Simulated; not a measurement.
**What other settings do to the phonons of BiPb3N (built on the sites of a database entry of Ca3SbN)**

Wanted: the effect of changed and faulty phonon settings on BiPb3N (built on the sites of a database entry of Ca3SbN).

Program: an electronic-structure code. Level of theory: DFT PBE, scalar-relativistic, plane waves, norm-conserving pseudopotentials. Results are calculated unless marked as measured.

The structure was built from a prototype and need not be the compound's stable phase.

## Step 1: The structure

The structure is cubic, space group Pm-3m (No. 221). The conventional cell has a = 5.991 Å, b = 5.991 Å, c = 5.991 Å, α = 90.00°, β = 90.00°, γ = 90.00°. Pb has 2 Bi at 3.00 Å nearest. Nearest to Bi lie 6 Pb at 3.00 Å. N has 12 Pb at 4.24 Å nearest. Farther neighbours and most contacts between anions are not listed.

Coordinates:

```cif
data_structure
_symmetry_space_group_name_H-M 'P 1'
_symmetry_Int_Tables_number 1
_cell_length_a 5.9906
_cell_length_b 5.9906
_cell_length_c 5.9906
_cell_angle_alpha 90.000
_cell_angle_beta 90.000
_cell_angle_gamma 90.000
_cell_volume 214.99
loop_
_atom_site_label
_atom_site_type_symbol
_atom_site_fract_x
_atom_site_fract_y
_atom_site_fract_z
_atom_site_occupancy
Pb1 Pb 0.00000 0.50000 0.50000 1
Pb2 Pb 0.50000 0.00000 0.50000 1
Pb3 Pb 0.50000 0.50000 0.00000 1
Bi4 Bi 0.50000 0.50000 0.50000 1
N5 N 0.00000 0.00000 0.00000 1
```

## Step 2: Modes at Γ

The cell comes from relaxations at this level that are not shown. The zone centre is the only wavevector solved here; it holds the modes that light can see, as far as symmetry allows. No field response is asked, since the mesh shows no gap.

input.yaml

```yaml
crystal:
  lattice:
    - [5.9906454035, 0.0, 0.0]
    - [0.0, 5.9906454035, 0.0]
    - [0.0, 0.0, 5.9906454035]
  atoms:
    - { symbol: Pb, position: [0.0, 0.5, 0.5] }
    - { symbol: Pb, position: [0.5, 0.0, 0.5] }
    - { symbol: Pb, position: [0.5, 0.5, 0.0] }
    - { symbol: Bi, position: [0.5, 0.5, 0.5] }
    - { symbol: "N", position: [0.0, 0.0, 0.0] }
kpoints:
  mp_grid: { grid: [6, 6, 6] }
hamiltonian:
  xc: pbe
  pseudopotentials: { kind: nc }
scf:
  occupations: { method: methfessel_paxton, width: 0.2 }
output:
  eigenvalues: true
phonons:
  method: dfpt
```

On the command line:

```bash
$ dft run input.yaml --threads 8 --pin off --max-ram 14336MiB --backend cpu --events-out ev --progress --plain --runs-dir out
```

Numbers of over 12 decimals in the logs are rounded to 6 here.

The program printed:

```text
zone centre: on kpoints.mp_grid the ground state, and the responses unless they are solved on pairs of k-points, stand on 64 of the mesh's 216 k-points, reduced under 8 symmetry operations, with k and −k counted as one. Each operation leaves every solved displacement unchanged or reverses it
Engine: dft, aarch64-unknown-linux-gnu
Pseudopotentials: kind: nc
Pseudopotential: Pb, nc, valence charge 14, recommended cutoff 850 eV (normal), Pb.nc.paw
Pseudopotential: Bi, nc, valence charge 15, recommended cutoff 897.975746 eV (normal), Bi.nc.paw
Pseudopotential: N, nc, valence charge 5, recommended cutoff 1240 eV (normal), N.nc.paw
Functional definition: PBE
  parameter kappa = 0.804
  parameter beta = 0.066725
  exchange = pbe_x(kappa = kappa, mu = beta*pi^2/3)
  correlation = pbe_c(beta = beta)
Crystal: 5 atoms, lattice volume = 214.991 Å³
Basis set: ecut = 1240 eV, 21247 PW (Γ), exchange–correlation on 144×144×144 points (8 copies of the dense FFT grid, shifted against one another)
Bands: 38, of which v1, the nominal top of the filled ones, is band 31 counted from 1 (30 counted from 0)
Symmetry: 48 space group operations
k-points: 64 of 216 (irreducible under 8 space group operations)
Non-local potential: Pb, projectors of the file, l = 0: 3, l = 1: 3, l = 2: 2, l = 3: 1
Non-local potential: Bi, projectors of the file, l = 0: 3, l = 1: 3, l = 2: 2, l = 3: 1
Non-local potential: N, projectors of the file, l = 0: 2, l = 1: 2
Initial density: superposition of atomic densities (chi_scale 0.1, normalization cell), built separately for each of the 2 bonded fragments (scf.initial_density.interfragment_charge_transfer: auto; true builds it for the cell as a whole; a typed value also counts as a typed key of the start: scf.initial_density.chi_scale says what that changes, if anything)
Initial wavefunctions: pseudopotential atomic-orbital guess
Functional: x = pbe(κ = 0.804, μ = 0.219515), c = pbe(β = 0.066725)
SCF iter   1: F=—  HF=-9614.532864 eV  |F-HF|=—  |Δ(HF+E_count)|=         —  Δρ=9.51e-2  dr2=4.48e1  ethr=3.10e-3  ⟨swp⟩=27.3  Hψ=26071  notcnv=0
preconditioner: auto → LDOS  [metal: Δε(μ)=0.028 eV  Ē_g=13.385 eV  σ=0.200 eV  W_gap=0.12  n_scr=32 (ndim 8)  ℏωp=18.3 eV  f_vac=0.069  D(μ)=2.77/eV (n_scr^D=18)  β→1.0]
SCF iter   2: F=—  HF=-9624.039908 eV  |F-HF|=—  |Δ(HF+E_count)|=    9.51e0  S|Δr|=    0.00e0  Δρ=1.28e-1  dr2=9.28e1  ethr=3.10e-3  ⟨swp⟩=10.6  Hψ=8060  notcnv=0  defer=112
SCF iter   3: F=—  HF=-9612.125574 eV  |F-HF|=—  |Δ(HF+E_count)|=    1.19e1  S|Δr|=    0.00e0  Δρ=1.02e-1  dr2=5.37e1  ethr=3.10e-3  ⟨swp⟩=31.8  Hψ=45581  notcnv=0  defer=24
automatic band count: the SCF goes on with 45 bands, as 38 were too few: they end inside the smearing window of the response
SCF iter   4: F=—  HF=-9613.177658 eV  |F-HF|=—  |Δ(HF+E_count)|=    1.05e0  S|Δr|=    0.00e0  Δρ=8.91e-2  dr2=3.92e1  ethr=3.10e-3  ⟨swp⟩=7.7  Hψ=7336  notcnv=0  defer=293
SCF iter   5: F=—  HF=-9610.862182 eV  |F-HF|=—  |Δ(HF+E_count)|=    2.32e0  S|Δr|=    0.00e0  Δρ=6.17e-2  dr2=2.10e1  ethr=3.10e-3  ⟨swp⟩=4.1  Hψ=5264  notcnv=0  defer=389
SCF iter   6: F=—  HF=-9609.683790 eV  |F-HF|=—  |Δ(HF+E_count)|=    1.18e0  S|Δr|=    0.00e0  Δρ=3.64e-2  dr2=5.66e0  ethr=3.10e-3  ⟨swp⟩=5.6  Hψ=5813  notcnv=0  defer=414
SCF iter   7: F=—  HF=-9610.031719 eV  |F-HF|=—  |Δ(HF+E_count)|=   3.48e-1  S|Δr|=    0.00e0  Δρ=5.83e-2  dr2=1.66e1  ethr=3.10e-3  ⟨swp⟩=4.8  Hψ=4758  notcnv=0  defer=306  recentre
SCF iter   8: F=—  HF=-9609.517783 eV  |F-HF|=—  |Δ(HF+E_count)|=   5.14e-1  S|Δr|=    0.00e0  Δρ=2.11e-2  dr2=1.78e0  ethr=3.10e-3  ⟨swp⟩=3.8  Hψ=4182  notcnv=0  defer=306
SCF iter   9: F=—  HF=-9609.546558 eV  |F-HF|=—  |Δ(HF+E_count)|=   2.88e-2  S|Δr|=    0.00e0  Δρ=2.34e-2  dr2=2.57e0  ethr=2.86e-3  ⟨swp⟩=2.2  Hψ=4053  notcnv=0  defer=314
SCF iter  10: F=—  HF=-9609.447186 eV  |F-HF|=—  |Δ(HF+E_count)|=   9.94e-2  S|Δr|=    0.00e0  Δρ=6.61e-3  dr2=2.20e-1  ethr=2.86e-3  ⟨swp⟩=3.4  Hψ=3663  notcnv=0  defer=314
SCF iter  11: F=—  HF=-9609.439892 eV  |F-HF|=—  |Δ(HF+E_count)|=   7.29e-3  S|Δr|=    0.00e0  Δρ=1.96e-3  dr2=1.14e-2  ethr=3.55e-4  ⟨swp⟩=3.2  Hψ=4080  notcnv=0  defer=324
SCF iter  12: F=—  HF=-9609.439010 eV  |F-HF|=—  |Δ(HF+E_count)|=   8.83e-4  S|Δr|=    0.00e0  Δρ=8.85e-4  dr2=5.05e-3  ethr=1.83e-5  ⟨swp⟩=3.8  Hψ=4434  notcnv=0  defer=344
SCF iter  13: F=—  HF=-9609.438803 eV  |F-HF|=—  |Δ(HF+E_count)|=   2.07e-4  S|Δr|=    0.00e0  Δρ=9.76e-5  dr2=9.08e-5  ethr=8.14e-6  ⟨swp⟩=2.0  Hψ=3236  notcnv=0  defer=344
SCF iter  14: F=—  HF=-9609.439079 eV  |F-HF|=—  |Δ(HF+E_count)|=   2.76e-4  S|Δr|=    0.00e0  Δρ=3.56e-5  dr2=1.33e-5  ethr=1.46e-7  ⟨swp⟩=4.9  Hψ=5608  notcnv=0  defer=344
SCF iter  15: F=—  HF=-9609.439076 eV  |F-HF|=—  |Δ(HF+E_count)|=   2.22e-6  S|Δr|=    0.00e0  Δρ=1.95e-5  dr2=1.80e-6  ethr=2.14e-8  ⟨swp⟩=4.2  Hψ=5141  notcnv=0  defer=344
SCF iter  16: F=—  HF=-9609.439076 eV  |F-HF|=—  |Δ(HF+E_count)|=   9.35e-8  S|Δr|=    0.00e0  Δρ=4.00e-6  dr2=3.27e-8  ethr=2.90e-9  ⟨swp⟩=3.1  Hψ=4328  notcnv=0  defer=344
SCF iter  17: F=—  HF=-9609.439076 eV  |F-HF|=—  |Δ(HF+E_count)|=   7.80e-9  S|Δr|=    0.00e0  Δρ=1.26e-6  dr2=3.95e-9  ethr=5.27e-11  ⟨swp⟩=4.5  Hψ=6156  notcnv=0  defer=344
SCF iter  18: F=—  HF=-9609.439076 eV  |F-HF|=—  |Δ(HF+E_count)|=  4.89e-10  S|Δr|=    0.00e0  Δρ=4.71e-7  dr2=8.16e-10  ethr=6.37e-12  ⟨swp⟩=4.6  Hψ=6098  notcnv=0  defer=344
SCF iter  19: F=—  HF=-9609.439076 eV  |F-HF|=—  |Δ(HF+E_count)|=  2.58e-10  S|Δr|=    0.00e0  Δρ=1.56e-7  dr2=1.10e-10  ethr=1.32e-12  ⟨swp⟩=4.0  Hψ=5565  notcnv=0  defer=344
SCF iter  20: F=-9609.439076 eV  HF=-9609.439076 eV  |F-HF|=1.82e-12  |Δ(HF+E_count)|=  3.82e-11  S|Δr|=    0.00e0  Δρ=3.58e-8  dr2=5.43e-12  ethr=1.00e-12  ⟨swp⟩=39.5  Hψ=46620  notcnv=0
SCF 1 converged in 20 iterations: F = -9609.439076 eV  dr2 = 5.43e-12
DFPT response loops at Γ: preconditioner auto → Kerker (q_TF=auto, 2.218 Å⁻¹) (partly filled bands, converged f_vac=0.039); β = 1.00, the filter's whole step (`scf.mixing.beta` (0.50) is not read by the response loops under this deck's `scf.mixing.preconditioner`; to damp them name `kerker` or `kerker_dos`, under which they read `scf.mixing.beta`, and type it under 1.00, their step now; both keys bind the ground state too); Broyden in place of MSR1
SCF converged after 20 iterations
Stability not checked: this state was not tested for a lower state beside it, because cold or Methfessel-Paxton smearing, or corrected tetrahedra, fill the levels in a way that the test cannot read (fill_not_monotonic; see scf.lower_state_search)
Free energy (F): -9609.439076 eV
Harris-Foulkes:  -9609.439076 eV  (|F-HF|=1.82e-12)
Internal energy: -9609.456380 eV  (E = F + TS)
E sigma→0 (E₀):  -9609.443402 eV
Entropy (-TS):   0.017304 eV (3.461 meV/atom)
Fermi energy:    4.992559 eV
--- Per-component energies (eV) ---
  E_band       = -558.266706
  E_kinetic    = 4223.039065
  E_local      = -6977.700828  (includes V_loc(G=0)·N_el)
  E_nonlocal   = -1392.230093
  E_hartree    = 2491.935613
  E_xc         = -3689.726064
  E_vxc        = -1395.245907  (∫ρ·V_xc dr)
  E_ewald      = -4264.774073
  E_smearing   = 0.017304  (= −TS)
  E_closure    = 0.000000  (closes the sum)
  Σ components = -9609.439076   (vs F -9609.439076, Δ=0.00e0)
--- Band table (eV; the first three rows and the last of 64) ---
  k-point 0: bands = [... 27 lower, 0.9169, 4.7095, 4.7095, 4.7095, 6.1794, 6.1794, 6.1794, 6.6244, ... 10 higher]
  k-point 1: bands = [... 27 lower, 1.7081, 4.6889, 4.6889, 4.7601, 6.0212, 6.0345, 6.0345, 6.3338, ... 10 higher]
  k-point 2: bands = [... 27 lower, 3.2869, 4.6036, 4.6036, 4.8962, 5.7547, 5.8150, 5.8150, 5.9393, ... 10 higher]
  k-point 63: bands = [... 27 lower, 3.3825, 5.4465, 5.4465, 5.4465, 5.7526, 5.7526, 5.7526, 6.4353, ... 10 higher]
--- Phonons (Γ-DFPT): 4 representative perturbations + reference, on 64 of 216 k-points (Σ response iterations 14) ---
  k mesh reduced under 8 symmetry operations, with k and −k counted as one. Each operation leaves every solved displacement unchanged or reverses it
  ASR residual: 1.314e-4 → 0.000e0 eV/Å²; symmetrization residual: 7.156e-6 eV/Å²
  ASR residual per site (eV/Å²): 5.42e-5 5.42e-5 5.42e-5 1.31e-4 8.65e-6
  Γ frequencies (cm⁻¹): -170.00 -170.00 -170.00 -47.40 -47.40 -47.40 -44.90 -44.90 -44.90 0.00 0.00 0.00 140.82 140.82 140.82
  non-analytic LO–TO correction: not included (Born effective charges unavailable; polar crystals: no LO–TO splitting at Γ)
```

The job ended after 4.4 min (8 threads of Arm Neoverse V2, shared host; peak memory 8.7 GiB).

Numbers from this step:

```yaml
volume_per_atom: 43.00 Å³
gap_on_the_k_mesh: 0 eV
sum_rule_residual_before_enforcement: 1.31e-4 eV/Å²
point_group: m-3m
highest_optical_mode_at_the_zone_centre_no_lo_to_term: 140.8 cm⁻¹
lowest_optical_zone_centre_mode: -170 cm⁻¹
```

Patterns of degenerate modes are one choice out of their space. The modes at Γ (shares of kinetic energy by element, %) (negative means imaginary):

```tsv
mode	frequency (cm⁻¹)	symmetry	Pb %	Bi %	N %
1	-170.0	T1u	6	0	94
2	-170.0	T1u	6	0	94
3	-170.0	T1u	6	0	94
4	-47.4	T2u	100	0	0
5	-47.4	T2u	100	0	0
6	-47.4	T2u	100	0	0
7	-44.9	T1u	65	30	5
8	-44.9	T1u	65	30	5
9	-44.9	T1u	65	30	5
10	0.0	acoustic	74	25	2
11	0.0	acoustic	74	25	2
12	0.0	acoustic	74	25	2
13	140.8	T1u	55	45	0
14	140.8	T1u	55	45	0
15	140.8	T1u	55	45	0
```

Displacements in mode 1 (-170.0 cm⁻¹), the largest set to 1:
```
Pb1  0.01  0.00  0.00
Pb2 -0.05  0.00  0.00
Pb3 -0.05  0.00  0.00
Bi4  0.01  0.00  0.00
N5   1.00  0.00  0.00
```

Displacements in mode 4 (-47.4 cm⁻¹), the largest set to 1:
```
Pb1  0.00  0.11  1.00
Pb2  0.00  0.00 -1.00
Pb3  0.00 -0.11  0.00
Bi4  0.00  0.00  0.00
N5   0.00  0.00  0.00
```

Before it was imposed, the acoustic sum rule was missed by 1.3e-4 eV/Å². Small misses are needed for a sound result but don't prove that mesh and cutoff are converged. The lowest optical mode is imaginary, 170.0i cm⁻¹, so the energy falls along it.

## Step 3: Test: Raman by displacements

The change under test: Raman by displacements. Against the base run the input also has a cap on SCF iterations.

Changes to input.yaml since step 2:

```diff
@@ -18,2 +18,3 @@
   occupations: { method: methfessel_paxton, width: 0.2 }
+  max_iter: 50
 output:
@@ -21,2 +22,4 @@
 phonons:
-  method: dfpt
+  method: fd
+  supercell: [1, 1, 1]
+  raman: true
```

The program printed:

```text
Error: invalid value for `phonons.raman`: set with method: fd — Raman tensors are formed of the response to a field inside a basis, which finite displacements do not solve; remove raman or use method: dfpt
```

Wall time 0.02 s (8 threads); peak memory 0.031 GiB.

The input was rejected at the start.

The program's message: “Error: invalid value for `phonons.raman`: set with method: fd — Raman tensors are formed of the response to a field inside a basis, which finite displacements do not solve; remove raman or use method: …”

The fault put into the input: Raman tensors asked of finite displacements.

## Step 4: Test: a typed displacement of 0.01 Å

The change under test: a typed displacement of 0.01 Å. A short step drowns in force noise and a long one picks up anharmonic terms. Against the base run the input also has finite displacements, to which this key belongs, in place of linear response, in the unit cell.

Changes to input.yaml since step 3:

```diff
@@ -18,3 +18,2 @@
   occupations: { method: methfessel_paxton, width: 0.2 }
-  max_iter: 50
 output:
@@ -24,2 +23,2 @@
   supercell: [1, 1, 1]
-  raman: true
+  amplitude: 0.01
```

The program printed:

```text
[...]
Crystal: 5 atoms, lattice volume = 214.991 Å³
Basis set: ecut = 1240 eV, 21247 PW (Γ), exchange–correlation on 144×144×144 points (8 copies of the dense FFT grid, shifted against one another)
Bands: 38, of which v1, the nominal top of the filled ones, is band 31 counted from 1 (30 counted from 0)
[... 1 set-up line as in the run before ...]
k-points: 20 of 216
[...]
SCF iter   1: F=—  HF=-9614.532845 eV  |F-HF|=—  |Δ(HF+E_count)|=         —  Δρ=9.52e-2  dr2=4.48e1  ethr=3.10e-3  ⟨swp⟩=28.8  Hψ=8241  notcnv=0
[...]
SCF iter  21: F=-9609.439076 eV  HF=-9609.439076 eV  |F-HF|=1.00e-10  |Δ(HF+E_count)|=   1.29e-9  S|Δr|=    0.00e0  Δρ=2.77e-7  dr2=1.32e-10  ethr=1.61e-12  ⟨swp⟩=15.2  Hψ=6789  notcnv=0
SCF 1 converged in 21 iterations: F = -9609.439076 eV  dr2 = 1.32e-10
Symmetry: 6 space group operations
k-points: 32 of 216 (time reversal used)
[...]
iter 1 solved again at ethr=1.90e-6 eV; its pass at ethr=3.10e-3 eV (dr2=1.18e-3 eV) is discarded
[...]
SCF iter   8: F=-9609.439146 eV  HF=-9609.439146 eV  |F-HF|=9.09e-12  |Δ(HF+E_count)|=  1.64e-11  S|Δr|=    0.00e0  Δρ=6.53e-8  dr2=9.89e-12  ethr=1.00e-12  ⟨swp⟩=11.5  Hψ=7606  notcnv=0
SCF 2 converged in 8 iterations: F = -9609.439146 eV  dr2 = 9.89e-12
[...]
SCF iter   7: F=-9609.438759 eV  HF=-9609.438759 eV  |F-HF|=4.00e-11  |Δ(HF+E_count)|=  2.60e-10  S|Δr|=    0.00e0  Δρ=1.23e-7  dr2=6.37e-11  ethr=1.00e-12  ⟨swp⟩=12.9  Hψ=9270  notcnv=0
SCF 3 converged in 7 iterations: F = -9609.438759 eV  dr2 = 6.37e-11
Symmetry: 2 space group operations
k-points: 68 of 216 (time reversal used)
[...]
SCF iter   1: F=—  HF=-9609.438720 eV  |F-HF|=—  |Δ(HF+E_count)|=         —  Δρ=1.06e-4  dr2=1.94e-5  ethr=3.61e-6  ⟨swp⟩=4.6  Hψ=31932  notcnv=0  defer=3
eigensolver tolerance schedule: the retry pair's looser diagonalisation over-reported the residual by 114.49 of it (diagonalisation noise at 0.15 of the residual, at the tolerance the schedule requests for it); recorded, not acted on — ethr = c·dr2/N_el stays at c = 1.0e-1
SCF iter   2: F=—  HF=-9609.439007 eV  |F-HF|=—  |Δ(HF+E_count)|=   2.87e-4  S|Δr|=    0.00e0  Δρ=4.64e-5  dr2=5.80e-6  ethr=3.13e-8  ⟨swp⟩=5.2  Hψ=8126  notcnv=0  defer=3
[...]
SCF iter   8: F=-9609.439005 eV  HF=-9609.439005 eV  |F-HF|=0.00e0  |Δ(HF+E_count)|=  1.46e-11  S|Δr|=    0.00e0  Δρ=3.26e-8  dr2=3.06e-12  ethr=1.00e-12  ⟨swp⟩=9.0  Hψ=13618  notcnv=0
SCF 4 converged in 8 iterations: F = -9609.439005 eV  dr2 = 3.06e-12
SCF converged after 21 iterations
[...]
Free energy (F): -9609.439076 eV
[...]
Internal energy: -9609.456380 eV  (E = F + TS)
E sigma→0 (E₀):  -9609.443402 eV
Entropy (-TS):   0.017304 eV (3.461 meV/atom)
Fermi energy:    4.992559 eV
[...]
--- Band table (eV; the first three rows and the last of 20) ---
  k-point 0: bands = [... 27 lower, 0.9169, 4.7095, 4.7095, 4.7095, 6.1794, 6.1794, 6.1794, 6.6244, ... 3 higher]
  k-point 1: bands = [... 27 lower, 1.7081, 4.6889, 4.6889, 4.7601, 6.0212, 6.0345, 6.0345, 6.3338, ... 3 higher]
  k-point 2: bands = [... 27 lower, 3.2869, 4.6036, 4.6036, 4.8962, 5.7547, 5.8150, 5.8150, 5.9393, ... 3 higher]
  k-point 19: bands = [... 27 lower, 3.3825, 5.4465, 5.4465, 5.4465, 5.7526, 5.7526, 5.7526, 6.4353, ... 3 higher]
--- Phonons: 3 displaced members + reference (amplitude 0.01 Å, Σ member SCF iterations 23) ---
  symmetry images taken by strict's conditions (phonons.symmetry_images: auto; settled by no image being taken that strict refuses)
  ASR residual: 2.442e-4 → 0.000e0 eV/Å²; symmetrization residual: 6.034e-5 eV/Å²
  largest component of a force at the reference: 4.8e-27 eV/Å
  ASR residual per site (eV/Å²): 1.78e-4 1.78e-4 1.78e-4 2.44e-4 6.20e-5
[...]
density of states and harmonic sums: on the 11×11×11 q-mesh, interpolated from the force constants of a 1×1×1 supercell (no non-analytic term)
  largest difference from the sums on the solved wave vectors: F 5.43e-1 eV, S 7.39e-4 and C_V 1.97e-4 eV/K
  zero-point energy: 0.031581 eV/cell   skipped modes (ω ≤ 0): 551, of them read as no rigid motion or as one in doubt: 548 (9.721e0 modes/cell left out, lowest -170.00 cm⁻¹)   left out of the sums: 6.48e-1 of the cell's modes: C_V's classical limit lies that fraction below 3 k_B per atom; for a crystal, a wire or a layer, F and S can be off by more, and a phonons.interpolated_qmesh denser along its periods is the remedy for the sampling
```

Wall time 93 s (8 threads); peak memory 3 GiB; 12 min of CPU time.

Numbers from this step:

```yaml
sum_rule_residual_before_enforcement: 2.44e-4 eV/Å²
```

Patterns of degenerate modes are one choice out of their space. Modes at Γ, with each element's share of the kinetic energy (negative means imaginary):

(Unchanged from step 2.)

With finite displacements and a typed displacement of 0.01 Å in place of linear response, the modes at Γ move by less than 0.1 cm⁻¹.

## Step 5: Outcome

```json
{
  "highest optical mode at the zone centre (no LO-TO term), base": "141 cm⁻¹",
  "lowest optical zone-centre mode, base": "-170 cm⁻¹",
  "highest optical mode at the zone centre (no LO-TO term), a typed displacement of 0.01 Å": "141 cm⁻¹",
  "lowest optical zone-centre mode, a typed displacement of 0.01 Å": "-170 cm⁻¹"
}
```

What this shows: With Raman by displacements the run was refused at the start: Raman tensors asked of finite displacements. With finite displacements and a typed displacement of 0.01 Å in place of linear response, the modes at Γ move by less than 0.1 cm⁻¹. The base run itself has imaginary modes: it ran to its end, but the structure is not a minimum. With no gap, or one that is small against the smearing, the frequencies hang on the k mesh and the smearing, most of all near Kohn anomalies. Spin-orbit coupling is left out, which can matter for the heavy elements here. The starting cell was built on a prototype and not taken from a measurement, so the phase need not exist. These are harmonic frequencies at zero temperature: anharmonic shifts, linewidths and thermal expansion are left out.

[Logs are printed without paths, hosts, clocks, repeated set-up lines and the standing remarks that a program may print on its own settings, such as how far it seeks lower states.]

[Hosts, paths, dates, database ids (printed as entryN), source tags and the programs' standing remarks are cut or masked in the printed files.]
